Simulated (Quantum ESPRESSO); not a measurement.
# Band extrema and thermoelectric coefficients of YSb (invented, zincblende type)

Wanted: the gap, valleys, effective masses and constant-relaxation-time transport of YSb (invented, zincblende type).

Calculated with Quantum ESPRESSO 7.5; DFT PBE, scalar-relativistic, plane waves, SSSP efficiency pseudopotentials.

**1. Starting point**

The structure is cubic, space group F-43m (No. 216). Conventional cell: a = 7.667 Å, b = 7.667 Å, c = 7.667 Å, α = 90.00°, β = 90.00°, γ = 90.00°. Y has 4 Sb at 3.32 Å nearest. Sb has 4 Y at 3.32 Å nearest. Farther neighbours are not listed.

**2. A first look on a coarse mesh**

A cheap first run: it tells metal from semiconductor and sets the mesh and the occupations of what follows.

Contents of probe.in:

```
&CONTROL
  calculation = 'scf'
  prefix      = 'x'
  outdir      = './tmp'
  pseudo_dir  = './pseudo'
  tprnfor     = .true.
  tstress     = .true.
  verbosity   = 'high'
/
&SYSTEM
  ibrav       = 0
  nat         = 2
  ntyp        = 2
  ecutwfc     = 45.0
  ecutrho     = 360.0
  occupations = 'smearing'
  smearing    = 'gaussian'
  degauss     = 0.01
/
&ELECTRONS
  conv_thr         = 1.0d-07
  mixing_beta      = 0.7
  electron_maxstep = 100
/
ATOMIC_SPECIES
 Y      88.9058  Y.upf
 Sb    121.7600  Sb.upf
CELL_PARAMETERS angstrom
     0.000000000    3.833610000    3.833610000
     3.833610000    0.000000000    3.833610000
     3.833610000    3.833610000    0.000000000
ATOMIC_POSITIONS crystal
 Y      0.000000000   0.000000000   0.000000000
 Sb     0.250000000   0.250000000   0.250000000
K_POINTS automatic
 4 4 4 0 0 0
```

Launch:

```
OMP_NUM_THREADS=1 mpirun -n 4 pw.x -nk 4 -in probe.in > probe.out
```

What it wrote:

```text
Program PWSCF v.7.5

     This program is part of the open-source Quantum ESPRESSO suite
     for quantum simulation of materials; please cite
         "P. Giannozzi et al., J. Phys.:Condens. Matter 21 395502 (2009);
         "P. Giannozzi et al., J. Phys.:Condens. Matter 29 465901 (2017);
         "P. Giannozzi et al., J. Chem. Phys. 152 154105 (2020);
     in publications or presentations arising from this work. More details at

     Message from routine setup:
     using ibrav=0 with symmetry is DISCOURAGED, use correct ibrav instead

     G-vector sticks info
     --------------------
     sticks:   dense  smooth     PW     G-vecs:    dense   smooth      PW
     Sum        2587    1285    379                87651    30923    4813

     Using Slab Decomposition

     bravais-lattice index     =            0
     lattice parameter (alat)  =      10.2452  a.u.
     unit-cell volume          =     760.4145 (a.u.)^3
     number of atoms/cell      =            2
     number of atomic types    =            2
     number of electrons       =        26.00
     number of Kohn-Sham states=           17
     kinetic-energy cutoff     =      45.0000  Ry
     charge density cutoff     =     360.0000  Ry
     scf convergence threshold =      1.0E-07
     mixing beta               =       0.7000
     number of iterations used =            8  plain     mixing
     Exchange-correlation=  SLA  PW   PBX  PBC
                           (   1   4   3   4   0   0   0)

     celldm(1)=  10.245232  celldm(2)=   0.000000  celldm(3)=   0.000000
     celldm(4)=   0.000000  celldm(5)=   0.000000  celldm(6)=   0.000000

     crystal axes: (cart. coord. in units of alat)
               a(1) = (   0.000000   0.707107   0.707107 )
               a(2) = (   0.707107   0.000000   0.707107 )
               a(3) = (   0.707107   0.707107   0.000000 )

     reciprocal axes: (cart. coord. in units 2 pi/alat)
               b(1) = ( -0.707107  0.707107  0.707107 )
               b(2) = (  0.707107 -0.707107  0.707107 )
               b(3) = (  0.707107  0.707107 -0.707107 )

     PseudoPot. # 1 for Y  read from file:
     ./pseudo/Y.upf
     Pseudo is Ultrasoft + core correction, Zval = 11.0
     Using radial grid of  885 points,  6 beta functions with:
                l(1) =   0
                l(2) =   0
                l(3) =   1
                l(4) =   1
                l(5) =   2
                l(6) =   2
     Q(r) pseudized with  6 coefficients,  rinner =    1.200   1.200   1.200
                                                       1.200   1.200

     PseudoPot. # 2 for Sb read from file:
     ./pseudo/Sb.upf
     Pseudo is Ultrasoft + core correction, Zval = 15.0
     Using radial grid of  891 points,  6 beta functions with:
                l(1) =   0
                l(2) =   0
                l(3) =   1
                l(4) =   1
                l(5) =   2
                l(6) =   2
     Q(r) pseudized with  8 coefficients,  rinner =    1.350   1.350   1.350
                                                       1.350   1.350

     atomic species   valence    mass     pseudopotential
     Y                11.00    88.90580     Y ( 1.00)
     Sb               15.00   121.76000     Sb( 1.00)

     24 Sym. Ops. (no inversion) found

                                    s                        frac. trans.

      isym =  1     identity

 cryst.   s( 1) = (     1          0          0      )
                  (     0          1          0      )
                  (     0          0          1      )

 cart.    s( 1) = (  1.0000000 -0.0000000  0.0000000 )
                  ( -0.0000000  1.0000000  0.0000000 )
                  ( -0.0000000  0.0000000  1.0000000 )

      isym =  2     180 deg rotation - cart. axis [0,0,1]

 cryst.   s( 2) = (     0          1         -1      )
                  (     1          0         -1      )
                  (     0          0         -1      )

 cart.    s( 2) = ( -1.0000000  0.0000000  0.0000000 )
                  (  0.0000000 -1.0000000  0.0000000 )
                  (  0.0000000 -0.0000000  1.0000000 )

      isym =  3     180 deg rotation - cart. axis [0,1,0]

 cryst.   s( 3) = (     0         -1          1      )
                  (     0         -1          0      )
                  (     1         -1          0      )

 cart.    s( 3) = ( -1.0000000 -0.0000000 -0.0000000 )
                  (  0.0000000  1.0000000 -0.0000000 )
                  (  0.0000000  0.0000000 -1.0000000 )

      isym =  4     180 deg rotation - cart. axis [1,0,0]

 cryst.   s( 4) = (    -1          0          0      )
                  (    -1          0          1      )
                  (    -1          1          0      )

 cart.    s( 4) = (  1.0000000  0.0000000 -0.0000000 )
                  ( -0.0000000 -1.0000000 -0.0000000 )
                  ( -0.0000000 -0.0000000 -1.0000000 )

      isym =  5     120 deg rotation - cart. axis [-1,-1,-1]

 cryst.   s( 5) = (     0          0          1      )
[...]
cart.    s( 5) = (  0.0000000  1.0000000 -0.0000000 )
[...]
isym =  6     120 deg rotation - cart. axis [-1,1,1]

 cryst.   s( 6) = (     1         -1          0      )
[...]
cart.    s( 6) = ( -0.0000000 -1.0000000 -0.0000000 )
[...]
isym =  7     120 deg rotation - cart. axis [1,1,-1]

 cryst.   s( 7) = (    -1          1          0      )
[...]
cart.    s( 7) = ( -0.0000000  1.0000000  0.0000000 )
[...]
isym =  8     120 deg rotation - cart. axis [1,-1,1]

 cryst.   s( 8) = (     0          0         -1      )
[...]
cart.    s( 8) = (  0.0000000 -1.0000000  0.0000000 )
[...]
isym =  9     120 deg rotation - cart. axis [1,1,1]

 cryst.   s( 9) = (     0          1          0      )
[...]
cart.    s( 9) = ( -0.0000000  0.0000000  1.0000000 )
[...]
isym = 10     120 deg rotation - cart. axis [-1,1,-1]

 cryst.   s(10) = (    -1          0          1      )
[...]
cart.    s(10) = (  0.0000000 -0.0000000  1.0000000 )
[...]
isym = 11     120 deg rotation - cart. axis [1,-1,-1]

 cryst.   s(11) = (     1          0         -1      )
[...]
cart.    s(11) = (  0.0000000  0.0000000 -1.0000000 )
[...]
isym = 12     120 deg rotation - cart. axis [-1,-1,1]

 cryst.   s(12) = (     0         -1          0      )
[...]
Davidson diagonalization with overlap

---- Real-time Memory Report at c_bands before calling an iterative solver
           161 MiB given to the printing process from OS
            75 MiB allocation reported by mallinfo(arena+hblkhd)
------------------
     ethr =  1.57E-09,  avg # of iterations =  3.8

     negative rho (up, down):  4.369E-02 0.000E+00

     End of self-consistent calculation

          k = 0.0000 0.0000 0.0000 (  3839 PWs)   bands (ev):

   -40.4466 -23.9100 -23.9100 -23.9100 -23.9035 -23.9035 -20.3291 -20.3291
   -20.3291  -4.4284   2.6524   2.6524   2.6524   4.7887   5.2166   5.2166
     7.5565

     occupation numbers
     1.0000   1.0000   1.0000   1.0000   1.0000   1.0000   1.0000   1.0000
     1.0000   1.0000   1.0000   1.0000   1.0000   0.0000   0.0000   0.0000
     0.0000

          k = 0.1768 0.1768-0.1768 (  3867 PWs)   bands (ev):

   -40.4466 -23.9099 -23.9099 -23.9093 -23.9035 -23.9035 -20.3331 -20.3298
   -20.3298  -4.2979   2.0308   2.7284   2.7284   5.1728   5.1728   5.8404
     6.2127

     occupation numbers
     1.0000   1.0000   1.0000   1.0000   1.0000   1.0000   1.0000   1.0000
     1.0000   1.0000   1.0000   1.0000   1.0000   0.0000   0.0000   0.0000
     0.0000

          k =-0.3536-0.3536 0.3536 (  3852 PWs)   bands (ev):

   -40.4465 -23.9097 -23.9097 -23.9085 -23.9035 -23.9035 -20.3372 -20.3305
   -20.3305  -4.1594   1.6625   2.7891   2.7891   5.1946   5.3530   5.3530
     6.3570

     occupation numbers
     1.0000   1.0000   1.0000   1.0000   1.0000   1.0000   1.0000   1.0000
     1.0000   1.0000   1.0000   1.0000   1.0000   0.0000   0.0000   0.0000
     0.0000

          k = 0.3536 0.0000 0.0000 (  3895 PWs)   bands (ev):

   -40.4466 -23.9097 -23.9097 -23.9093 -23.9036 -23.9035 -20.3332 -20.3307
   -20.3307  -4.2545   1.9331   2.7575   2.7575   4.7788   5.3887   6.0306
     6.4856

     occupation numbers
     1.0000   1.0000   1.0000   1.0000   1.0000   1.0000   1.0000   1.0000
     1.0000   1.0000   1.0000   1.0000   1.0000   0.0000   0.0000   0.0000
     0.0000

          k =-0.1768-0.5303 0.5303 (  3889 PWs)   bands (ev):

[...]
6.1207

     occupation numbers
[...]
0.0000

          k = 0.0000-0.3536 0.3536 (  3875 PWs)   bands (ev):

[...]
6.0683

     occupation numbers
[...]
0.0000

          k =-0.7071 0.0000 0.0000 (  3892 PWs)   bands (ev):

   -40.4465 -23.9093 -23.9093 -23.9085 -23.9037 -23.9034 -20.3372 -20.3323
   -20.3323  -4.0704   1.5784   2.9094   2.9094   4.5092   5.0234   5.5815
     5.7320

     occupation numbers
     1.0000   1.0000   1.0000   1.0000   1.0000   1.0000   1.0000   1.0000
     1.0000   1.0000   1.0000   1.0000   1.0000   0.0000   0.0000   0.0000
     0.0000

          k =-0.7071 0.3536 0.0000 (  3884 PWs)   bands (ev):

   -40.4465 -23.9094 -23.9094 -23.9083 -23.9036 -23.9035 -20.3365 -20.3330
   -20.3322  -4.0703   1.9518   2.2849   2.8660   4.5097   5.1033   5.4466
     5.8201

     occupation numbers
     1.0000   1.0000   1.0000   1.0000   1.0000   1.0000   1.0000   1.0000
     1.0000   1.0000   1.0000   1.0000   1.0000   0.0000   0.0000   0.0000
     0.0000

     the Fermi energy is     3.7654 ev

!    total energy              =    -272.49294110 Ry
     estimated scf accuracy    <       0.00000002 Ry
     smearing contrib. (-TS)   =      -0.00000000 Ry
     internal energy E=F+TS    =    -272.49294110 Ry

     The total energy is F=E-TS. E is the sum of the following terms:
     one-electron contribution =    -168.79214194 Ry
     hartree contribution      =      89.76488426 Ry
     xc contribution           =     -65.71303973 Ry
     ewald contribution        =    -127.75264369 Ry

     convergence has been achieved in   9 iterations

     negative rho (up, down):  4.369E-02 0.000E+00

     Forces acting on atoms (cartesian axes, Ry/au):

     atom    1 type  1   force =     0.00000000   -0.00000000   -0.00000000
     atom    2 type  2   force =    -0.00000000   -0.00000000    0.00000000
     The non-local contrib.  to forces
     atom    1 type  1   force =     0.00000000   -0.00000000    0.00000000
     atom    2 type  2   force =     0.00000000    0.00000000    0.00000000
     The ionic contribution  to forces
     atom    1 type  1   force =     0.00000000    0.00000000   -0.00000000
     atom    2 type  2   force =     0.00000000   -0.00000000    0.00000000
     The local contribution  to forces
     atom    1 type  1   force =    -0.00000000   -0.00000000    0.00000000
     atom    2 type  2   force =    -0.00000000   -0.00000000   -0.00000000
     The core correction contribution to forces
     atom    1 type  1   force =     0.00000000    0.00000000   -0.00000000
     atom    2 type  2   force =    -0.00000000   -0.00000000   -0.00000000
     The Hubbard contrib.    to forces
     atom    1 type  1   force =     0.00000000    0.00000000    0.00000000
     atom    2 type  2   force =     0.00000000    0.00000000    0.00000000
     The SCF correction term to forces
     atom    1 type  1   force =    -0.00000000   -0.00000000   -0.00000000
     atom    2 type  2   force =     0.00000000   -0.00000000   -0.00000000

     Total force =     0.000000     Total SCF correction =     0.000000

     Computing stress (Cartesian axis) and pressure

     negative rho (up, down):  4.369E-02 0.000E+00
          total   stress  (Ry/bohr**3)                   (kbar)     P=      -61.91
  -0.00042084   0.00000000   0.00000000          -61.91        0.00        0.00
  -0.00000000  -0.00042084  -0.00000000           -0.00      -61.91       -0.00
   0.00000000  -0.00000000  -0.00042084            0.00       -0.00      -61.91

     kinetic stress (kbar)   7365.67      0.00      0.00
                                0.00   7365.67     -0.00
                                0.00     -0.00   7365.67

     local   stress (kbar)  -5149.50      0.00      0.00
                                0.00  -5149.50      0.00
                                0.00      0.00  -5149.50

     nonloc. stress (kbar)   2696.23     -0.00      0.00
                                0.00   2696.23      0.00
                               -0.00      0.00   2696.23

     hartree stress (kbar)   5788.45     -0.00     -0.00
                               -0.00   5788.45     -0.00
                               -0.00     -0.00   5788.45

     exc-cor stress (kbar)   4295.05      0.00     -0.00
                                0.00   4295.05      0.00
                               -0.00      0.00   4295.05

     corecor stress (kbar)  -6819.72     -0.00      0.00
                               -0.00  -6819.72      0.00
                                0.00      0.00  -6819.72

     ewald   stress (kbar)  -8238.08      0.00      0.00
                                0.00  -8238.08      0.00
                                0.00      0.00  -8238.08

     hubbard stress (kbar)      0.00      0.00      0.00
                                0.00      0.00      0.00
                                0.00      0.00      0.00

     DFT-D   stress (kbar)      0.00      0.00      0.00
[...]
XDM     stress (kbar)      0.00      0.00      0.00
[...]
dft-nl  stress (kbar)      0.00      0.00      0.00
                                0.00      0.00      0.00
                                0.00      0.00      0.00

     TS-vdW  stress (kbar)      0.00      0.00      0.00
                                0.00      0.00      0.00
                                0.00      0.00      0.00

     MDB     stress (kbar)      0.00      0.00      0.00
                                0.00      0.00      0.00
                                0.00      0.00      0.00

     3D-RISM stress (kbar)      0.00      0.00      0.00
                                0.00      0.00      0.00
                                0.00      0.00      0.00

     Writing all to output data dir ./tmp/x.save/ :
     XML data file, charge density, pseudopotentials, collected wavefunctions

   JOB DONE.
```

Run time: 6.5 s. Hardware: 4 MPI ranks of AMD EPYC 9R45 (Zen 5), shared host; peak memory 0.16 GiB.

A gap read on the k-mesh alone can miss the band edges.

This step gave:

```
free energy                  : -3707.4553 eV
energy per atom              : -1853.7277 eV
volume per atom              : 56.34 Å³
pressure                     : -6.191 GPa
gap on the ground-state mesh : 1.600 eV
```

The cell starts stretched (-6.2 GPa), and the mesh shows a gap of 1.60 eV.

(Continued in part 2 of 5.)

[Launcher and loader lines and one remark on files are left out of these logs.]

[Logs are printed without paths, hosts, clocks, repeated set-up lines and the standing remarks that a program may print on its own settings, such as how far it seeks lower states.]

[Hosts, paths, dates, database ids (printed as entryN), source tags and the programs' standing remarks are cut or masked in the printed files.]
